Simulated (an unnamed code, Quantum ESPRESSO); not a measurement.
# YBS3 (Pm-3m): zone-centre phonons, part 2 of 3

Which modes does YBS3 (Pm-3m) have at the zone centre?

Quantum ESPRESSO 8.0 development, patched; DFT LDA, scalar-relativistic, plane waves, PseudoDojo norm-conserving pseudopotentials.

So far. Step 4 (Relaxation): Little changed from the start: no atom moved by 0.005 Å and no cell edge by 0.1 %. Step 5 (Ground state): The cell stands at 0.001 GPa, close enough for phonons. The relaxed cell has a = 4.246 Å (conventional setting).

The structure was built from a prototype and need not be the compound's stable phase.

## Step 6: Zone-centre response

At q = 0 one unit cell holds all displacements; symmetry groups them into irreducible representations that are solved one by one. With smeared occupations no response to a homogeneous field can be asked.

File ph.in:

```
phonons
&inputph
   prefix = 'x'
   outdir = './tmp'
   fildyn = 'g.dyn'
   tr2_ph = 1.0d-18
   alpha_mix(1) = 0.4
   nmix_ph = 8
/
0.000000000000 0.000000000000 0.000000000000
```

Launch:

```
OMP_NUM_THREADS=1 mpirun -n 4 ph.x -nk 4 -in ph.in > ph.out
```

The program printed:

```text
[banners, grids, parts of the stress and lines that vanish by symmetry left out]
[banner, memory and clock lines left out]
Program PHONON v.8.0dev

     Dynamical matrices for q-points given in input
     (   1q-points):
       N         xq(1)         xq(2)         xq(3)
       1   0.000000000   0.000000000   0.000000000

     ./tmp/x.save/

     IMPORTANT: XC functional enforced from input :
     Exchange-correlation= PW
                           (   1   4   0   0   0   0   0)
     Any further DFT definition will be discarded
     Please, verify this is what you really want

     G-vector sticks info

     Reading collected, re-writing distributed wavefunctions in ./tmp/

     Number and degeneracy of irreps per q-point
       N         xq(1)         xq(2)         xq(3)   N irreps
       1   0.000000000   0.000000000   0.000000000       5
        3   3   3   3   3

     Calculation of q =    0.0000000   0.0000000   0.0000000

     phonons

     bravais-lattice index     =            1
     lattice parameter (alat)  =       8.0244  a.u.
     unit-cell volume          =     516.6900 (a.u.)^3
     number of atoms/cell      =            5
     number of atomic types    =            3
     kinetic-energy cut-off    =      68.0000  Ry
     charge density cut-off    =     272.0000  Ry
     convergence threshold     =      1.0E-18
     beta                      =       0.4000
     number of iterations used =            8
     Exchange-correlation= PW
                           (   1   4   0   0   0   0   0)

     celldm(1)=    8.02435  celldm(2)=    0.00000  celldm(3)=    0.00000
     celldm(4)=    0.00000  celldm(5)=    0.00000  celldm(6)=    0.00000

     crystal axes: (cart. coord. in units of alat)
               a(1) = (  1.0000  0.0000  0.0000 )
               a(2) = (  0.0000  1.0000  0.0000 )
               a(3) = (  0.0000  0.0000  1.0000 )

     reciprocal axes: (cart. coord. in units 2 pi/alat)
               b(1) = (  1.0000  0.0000  0.0000 )
               b(2) = (  0.0000  1.0000  0.0000 )
               b(3) = (  0.0000  0.0000  1.0000 )

     Atoms inside the unit cell:

     Cartesian axes

     site n.  atom      mass           positions (alat units)
        1  Y      88.9058   tau(    1) = (    0.00000    0.00000    0.00000  )
        2  B      10.8100   tau(    2) = (    0.50000    0.50000    0.50000  )
        3  S      32.0600   tau(    3) = (    0.50000    0.50000    0.00000  )
        4  S      32.0600   tau(    4) = (    0.50000    0.00000    0.50000  )
        5  S      32.0600   tau(    5) = (    0.00000    0.50000    0.50000  )

     Computing dynamical matrix for
                    q = (   0.0000000   0.0000000   0.0000000 )

     49 Sym.Ops. (with q -> -q+G )

     G cutoff =  443.6385  (  39127 G-vectors)     FFT grid: ( 45, 45, 45)

     number of k points=    20  Marzari-Vanderbilt smearing, width (Ry)=  0.0200
                       cart. coord. in units 2pi/alat
        k(    1) = (   0.0000000   0.0000000   0.0000000), wk =   0.0092593
        k(    2) = (   0.0000000   0.0000000   0.1666667), wk =   0.0555556
        k(    3) = (   0.0000000   0.0000000   0.3333333), wk =   0.0555556
        [... further k-points left out ...]

     PseudoPot. # 1 for Y  read from file:
     ./pseudo/Y.upf
     Pseudo is Norm-conserving + core correction, Zval = 11.0
     Using radial grid of 1724 points,  6 beta functions with:
                l(1) =   0
                l(2) =   0
                l(3) =   1
                l(4) =   1
                l(5) =   2
                l(6) =   2

     PseudoPot. # 2 for B  read from file:
     ./pseudo/B.upf
     Pseudo is Norm-conserving + core correction, Zval =  3.0
     Using radial grid of 1498 points,  4 beta functions with:
                l(1) =   0
                l(2) =   0
                l(3) =   1
                l(4) =   1

     PseudoPot. # 3 for S  read from file:
     ./pseudo/S.upf
     Pseudo is Norm-conserving + core correction, Zval =  6.0
     Using radial grid of 1132 points,  6 beta functions with:
                l(1) =   0
                l(2) =   0
                l(3) =   1
                l(4) =   1
                l(5) =   2
                l(6) =   2

     Mode symmetry, O_h (m-3m)  point group:

     Atomic displacements:
     There are    5 irreducible representations

     Representation     1      3 modes -  To be done

     Representation     2      3 modes -  To be done

     Representation     3      3 modes -  To be done

     Representation     4      3 modes -  To be done

     Representation     5      3 modes -  To be done

     Alpha used in Ewald sum =   2.6000

     Representation #   1 modes #   1   2   3

     Self-consistent Calculation

     The passes end when |ddv_scf|^2 is under  6.1E-20 (on this mesh; tr2_ph alone asks  1.0E-18)
      iter #   1   av.it.:   6.2
      thresh= 1.000E-02 alpha_mix =  0.400 |ddv_scf|^2 =  1.723E-07
      iter #   2   av.it.:  13.3
      thresh= 4.151E-05 alpha_mix =  0.400 |ddv_scf|^2 =  5.806E-09
      iter #   3   av.it.:  13.6
      thresh= 7.620E-06 alpha_mix =  0.400 |ddv_scf|^2 =  4.365E-10
      iter #   4   av.it.:  13.5
      thresh= 2.089E-06 alpha_mix =  0.400 |ddv_scf|^2 =  5.107E-11
      iter #   5   av.it.:  13.7
      thresh= 7.146E-07 alpha_mix =  0.400 |ddv_scf|^2 =  5.410E-13
      iter #   6   av.it.:  14.5
      thresh= 7.355E-08 alpha_mix =  0.400 |ddv_scf|^2 =  2.009E-14
      iter #   7   av.it.:  14.0
      thresh= 1.417E-08 alpha_mix =  0.400 |ddv_scf|^2 =  9.164E-16
      iter #   8   av.it.:  14.2
      thresh= 3.027E-09 alpha_mix =  0.400 |ddv_scf|^2 =  8.633E-17
      iter #   9   av.it.:  14.2
      thresh= 9.291E-10 alpha_mix =  0.400 |ddv_scf|^2 =  5.222E-19
      iter #  10   av.it.:  14.2
      thresh= 7.226E-11 alpha_mix =  0.400 |ddv_scf|^2 =  3.642E-20

     End of self-consistent calculation

     Convergence has been achieved

     Representation #   2 modes #   4   5   6

     Self-consistent Calculation

     The passes end when |ddv_scf|^2 is under  6.1E-20 (on this mesh; tr2_ph alone asks  1.0E-18)
      iter #   1   av.it.:   5.3
      thresh= 1.000E-02 alpha_mix =  0.400 |ddv_scf|^2 =  7.389E-08
      iter #   2   av.it.:  12.4
      thresh= 2.718E-05 alpha_mix =  0.400 |ddv_scf|^2 =  2.167E-09
      iter #   3   av.it.:  12.8
      thresh= 4.655E-06 alpha_mix =  0.400 |ddv_scf|^2 =  9.097E-11
      iter #   4   av.it.:  12.9
      thresh= 9.538E-07 alpha_mix =  0.400 |ddv_scf|^2 =  8.205E-12
[...]
End of self-consistent calculation

     Convergence has been achieved

     Representation #   3 modes #   7   8   9

     Self-consistent Calculation

     The passes end when |ddv_scf|^2 is under  6.1E-20 (on this mesh; tr2_ph alone asks  1.0E-18)
[...]
End of self-consistent calculation

     Convergence has been achieved

     Representation #   4 modes #  10  11  12

     Self-consistent Calculation

     The passes end when |ddv_scf|^2 is under  6.1E-20 (on this mesh; tr2_ph alone asks  1.0E-18)
[...]
End of self-consistent calculation

     Convergence has been achieved

     Representation #   5 modes #  13  14  15

     Self-consistent Calculation

     The passes end when |ddv_scf|^2 is under  6.1E-20 (on this mesh; tr2_ph alone asks  1.0E-18)
[...]
iter #   3   av.it.:  13.2
      thresh= 6.208E-06 alpha_mix =  0.400 |ddv_scf|^2 =  1.895E-10
      iter #   4   av.it.:  13.8
      thresh= 1.377E-06 alpha_mix =  0.400 |ddv_scf|^2 =  9.269E-13
      iter #   5   av.it.:  13.5
      thresh= 9.628E-08 alpha_mix =  0.400 |ddv_scf|^2 =  1.177E-13
      iter #   6   av.it.:  13.6
      thresh= 3.431E-08 alpha_mix =  0.400 |ddv_scf|^2 =  2.499E-16
      iter #   7   av.it.:  14.0
      thresh= 1.581E-09 alpha_mix =  0.400 |ddv_scf|^2 =  2.649E-18
      iter #   8   av.it.:  13.8
      thresh= 1.628E-10 alpha_mix =  0.400 |ddv_scf|^2 =  1.563E-19
      iter #   9   av.it.:  13.5
      thresh= 3.953E-11 alpha_mix =  0.400 |ddv_scf|^2 =  4.596E-22

     End of self-consistent calculation

     Convergence has been achieved

     Number of q in the star =    1
     List of q in the star:
          1   0.000000000   0.000000000   0.000000000

     Diagonalizing the dynamical matrix

     q = (    0.000000000   0.000000000   0.000000000 )

 **************************************************************************
     freq (    1) =     -15.241450 [THz] =    -508.400053 [cm-1]
     freq (    2) =     -15.241450 [THz] =    -508.400053 [cm-1]
     freq (    3) =     -15.241450 [THz] =    -508.400053 [cm-1]
     freq (    4) =      -1.086172 [THz] =     -36.230789 [cm-1]
     freq (    5) =      -1.086172 [THz] =     -36.230789 [cm-1]
     freq (    6) =      -1.086172 [THz] =     -36.230789 [cm-1]
     freq (    7) =      -0.011710 [THz] =      -0.390614 [cm-1]
     freq (    8) =      -0.011710 [THz] =      -0.390614 [cm-1]
     freq (    9) =      -0.011710 [THz] =      -0.390614 [cm-1]
     freq (   10) =       1.052474 [THz] =      35.106744 [cm-1]
     freq (   11) =       1.052474 [THz] =      35.106744 [cm-1]
     freq (   12) =       1.052474 [THz] =      35.106744 [cm-1]
     freq (   13) =       6.978304 [THz] =     232.771155 [cm-1]
     freq (   14) =       6.978304 [THz] =     232.771155 [cm-1]
     freq (   15) =       6.978304 [THz] =     232.771155 [cm-1]
 **************************************************************************

     Mode symmetry, O_h (m-3m)  point group:

     freq (   1-   3) =       -508.4  [cm-1]   --> T_1u G_15  G_4- I
     freq (   4-   6) =        -36.2  [cm-1]   --> T_2u G_25  G_5-
     freq (   7-   9) =         -0.4  [cm-1]   --> T_1u G_15  G_4- I
     freq (  10-  12) =         35.1  [cm-1]   --> T_1u G_15  G_4- I
     freq (  13-  15) =        232.8  [cm-1]   --> T_1u G_15  G_4- I
```

Read from the output:

- largest acoustic frequency at the zone centre before the sum rule: -0.39 cm⁻¹
- highest optical zone-centre mode (no LO-TO term): 232.8 cm⁻¹
- lowest optical zone-centre mode: -508.4 cm⁻¹

The acoustic modes at Γ come out as far as 0.4 cm⁻¹ from zero, where they should vanish, a small numerical error. The lowest optical mode is imaginary, 508i cm⁻¹, an instability at this level and on this k mesh.

## Step 7: Zone-centre analysis

A rigid shift of the crystal must cost nothing, but grids and finite bases break this; the acoustic sum rule is imposed before the matrix is diagonalised again.

File dynmat.in:

```
&input
   fildyn = 'g.dyn'
   asr = 'simple'
   fileig = 'dynmat.eig'
/
```

Launch:

```
dynmat.x -in dynmat.in > dynmat.out
```

The program printed:

```text
[banner, memory and clock lines left out]
Program DYNMAT v.8.0dev

     Reading Dynamical Matrix from file g.dyn
     ...Force constants read
     ...epsilon and Z* not read (not found on file)
     A direction for q was not specified:TO-LO splitting will be absent

     Polarizability (A^3 units)
     multiply by 1.000000 for Clausius-Mossotti correction (not under assume_isolated = 'mt')
         0.000000    0.000000    0.000000
         0.000000    0.000000    0.000000
         0.000000    0.000000    0.000000

     IR activities are in (D/A)^2/amu units

# mode   [cm-1]    [THz]      IR
    1   -508.40  -15.2414    0.0000
    2   -508.40  -15.2414    0.0000
    3   -508.40  -15.2414    0.0000
    4    -36.24   -1.0865    0.0000
    5    -36.24   -1.0865    0.0000
    6    -36.24   -1.0865    0.0000
    7     -0.00   -0.0000    0.0000
    8     -0.00   -0.0000    0.0000
    9      0.00    0.0000    0.0000
   10     35.11    1.0526    0.0000
   11     35.11    1.0526    0.0000
   12     35.11    1.0526    0.0000
   13    232.77    6.9783    0.0000
   14    232.77    6.9783    0.0000
   15    232.77    6.9783    0.0000

[end of the log left out, with the tail of the file of modes that dynmat.x writes under the same name]
```

Unit eigenvectors of the mass-weighted matrix after the sum rule; no LO-TO term. The modes at Γ (shares of kinetic energy by element, %) (negative means imaginary):

| mode | frequency (cm⁻¹) | Y % | B % | S % |
| --- | --- | --- | --- | --- |
| 1 | -508.4 | 0 | 82 | 18 |
| 2 | -508.4 | 0 | 82 | 18 |
| 3 | -508.4 | 0 | 82 | 18 |
| 4 | -36.2 | 0 | 0 | 100 |
| 5 | -36.2 | 0 | 0 | 100 |
| 6 | -36.2 | 0 | 0 | 100 |
| 7 | 0.0 | 45 | 6 | 49 |
| 8 | 0.0 | 45 | 6 | 49 |
| 9 | 0.0 | 45 | 6 | 49 |
| 10 | 35.1 | 54 | 5 | 41 |
| 11 | 35.1 | 54 | 5 | 41 |
| 12 | 35.1 | 54 | 5 | 41 |
| 13 | 232.8 | 0 | 7 | 92 |
| 14 | 232.8 | 0 | 7 | 92 |
| 15 | 232.8 | 0 | 7 | 92 |

Displacements in mode 2 (-508.4 cm⁻¹), the largest set to 1:
```
Y1   0.00  0.00  0.01
B2   0.00  0.00  1.00
S3   0.00  0.00 -0.26
S4   0.00  0.00 -0.05
S5   0.00  0.00 -0.05
```

Displacements in mode 15 (232.8 cm⁻¹), the largest set to 1:
```
Y1  -0.01 -0.05  0.00
B2   0.09  0.61  0.00
S3  -0.08 -0.53  0.01
S4  -0.08  1.00  0.00
S5   0.15 -0.53  0.00
```

The rule moves no optical mode by more than 0.1 cm⁻¹.

## Step 8: Sum rules set otherwise: a sum rule for molecules or wires on a crystal

This rule also removes rotations, which suits molecules and not a crystal; it is tried to see the harm.

File dynmat.in:

```
&input
   fildyn = 'g.dyn'
   asr = 'zero-dim'
   fileig = 'dynmat.eig'
/
```

Launch:

```
dynmat.x -in dynmat.in > dynmat.out
```

The program printed:

```text
[banner, memory and clock lines left out]
Program DYNMAT v.8.0dev

     Reading Dynamical Matrix from file g.dyn
     ...Force constants read
     ...epsilon and Z* not read (not found on file)
     Warning: this looks like a crystal, not a molecule in a box: use asr = 'crystal'
     Acoustic Sum Rule: || Z*(ASR) - Z*(orig)|| =    0.000000E+00
     Acoustic Sum Rule: ||dyn(ASR) - dyn(orig)||=    1.450304E-01
     A direction for q was not specified:TO-LO splitting will be absent

     Polarizability (A^3 units)
     multiply by 1.000000 for Clausius-Mossotti correction (not under assume_isolated = 'mt')
         0.000000    0.000000    0.000000
         0.000000    0.000000    0.000000
         0.000000    0.000000    0.000000

     IR activities are in (D/A)^2/amu units

# mode   [cm-1]    [THz]      IR
    1   -508.40  -15.2414    0.0000
    2   -494.47  -14.8239    0.0000
    3   -494.47  -14.8239    0.0000
    4    -14.26   -0.4276    0.0000
    5    -14.26   -0.4276    0.0000
    6     -0.00   -0.0000    0.0000
    7     -0.00   -0.0000    0.0000
    8     -0.00   -0.0000    0.0000
    9      0.00    0.0000    0.0000
   10      0.00    0.0000    0.0000
   11      0.00    0.0000    0.0000
   12     35.10    1.0521    0.0000
   13    172.57    5.1735    0.0000
   14    172.57    5.1735    0.0000
   15    232.77    6.9783    0.0000

[end of the log left out, with the tail of the file of modes that dynmat.x writes under the same name]
```

The run ended normally, but on settings that are not sound.

The fault: a sum rule for molecules or wires on a crystal; 3 optical modes are projected out to zero frequency, as if they were rotations.

For a crystal the rule has to be 'simple' or 'crystal'.

Zone-centre frequencies as printed; negative means imaginary. Modes:

| mode | frequency (cm⁻¹) |
| --- | --- |
| 1 | -508.4 |
| 2 | -494.5 |
| 3 | -494.5 |
| 4 | -14.26 |
| 5 | -14.26 |
| 6 | 0 |
| 7 | 0 |
| 8 | 0 |
| 9 | 0 |
| 10 | 0 |
| 11 | 0 |
| 12 | 35.1 |
| 13 | 172.6 |
| 14 | 172.6 |
| 15 | 232.8 |

## Step 9: Sum rules set otherwise (asr crystal)

The rule can be imposed in more than one way; the choices should agree where the raw error is small.

File dynmat.in:

```
&input
   fildyn = 'g.dyn'
   asr = 'crystal'
   fileig = 'dynmat.eig'
/
```

Launch:

```
dynmat.x -in dynmat.in > dynmat.out
```

The program printed:

```text
[banner, memory and clock lines left out]
Program DYNMAT v.8.0dev

     Reading Dynamical Matrix from file g.dyn
     ...Force constants read
     ...epsilon and Z* not read (not found on file)
     Acoustic Sum Rule: || Z*(ASR) - Z*(orig)|| =    0.000000E+00
     Acoustic Sum Rule: ||dyn(ASR) - dyn(orig)||=    7.861484E-06
     A direction for q was not specified:TO-LO splitting will be absent

     Polarizability (A^3 units)
     multiply by 1.000000 for Clausius-Mossotti correction (not under assume_isolated = 'mt')
         0.000000    0.000000    0.000000
         0.000000    0.000000    0.000000
         0.000000    0.000000    0.000000

     IR activities are in (D/A)^2/amu units

# mode   [cm-1]    [THz]      IR
    1   -508.40  -15.2414    0.0000
    2   -508.40  -15.2414    0.0000
    3   -508.40  -15.2414    0.0000
    4    -36.23   -1.0862    0.0000
    5    -36.23   -1.0862    0.0000
    6    -36.23   -1.0862    0.0000
    7     -0.00   -0.0000    0.0000
    8     -0.00   -0.0000    0.0000
    9      0.00    0.0000    0.0000
   10     35.10    1.0521    0.0000
   11     35.10    1.0521    0.0000
   12     35.10    1.0521    0.0000
   13    232.77    6.9783    0.0000
   14    232.77    6.9783    0.0000
   15    232.77    6.9783    0.0000

[end of the log left out, with the tail of the file of modes that dynmat.x writes under the same name]
```

Zone-centre frequencies as printed; negative means imaginary. Modes:

| mode | frequency (cm⁻¹) |
| --- | --- |
| 1 | -508.4 |
| 2 | -508.4 |
| 3 | -508.4 |
| 4 | -36.23 |
| 5 | -36.23 |
| 6 | -36.23 |
| 7 | 0 |
| 8 | 0 |
| 9 | 0 |
| 10 | 35.1 |
| 11 | 35.1 |
| 12 | 35.1 |
| 13 | 232.8 |
| 14 | 232.8 |
| 15 | 232.8 |

Against the first rule no mode moves by more than 0.1 cm⁻¹.

[end of part 2 of 3]

[Host names and launcher messages were left out of these logs when they were recorded.]

[Logs are printed without paths, hosts, clocks, repeated set-up lines and the standing remarks that a program may print on its own settings, such as how far it seeks lower states.]

[Hosts, paths, dates, database ids (printed as entryN), source tags and the programs' standing remarks are cut or masked in the printed files.]
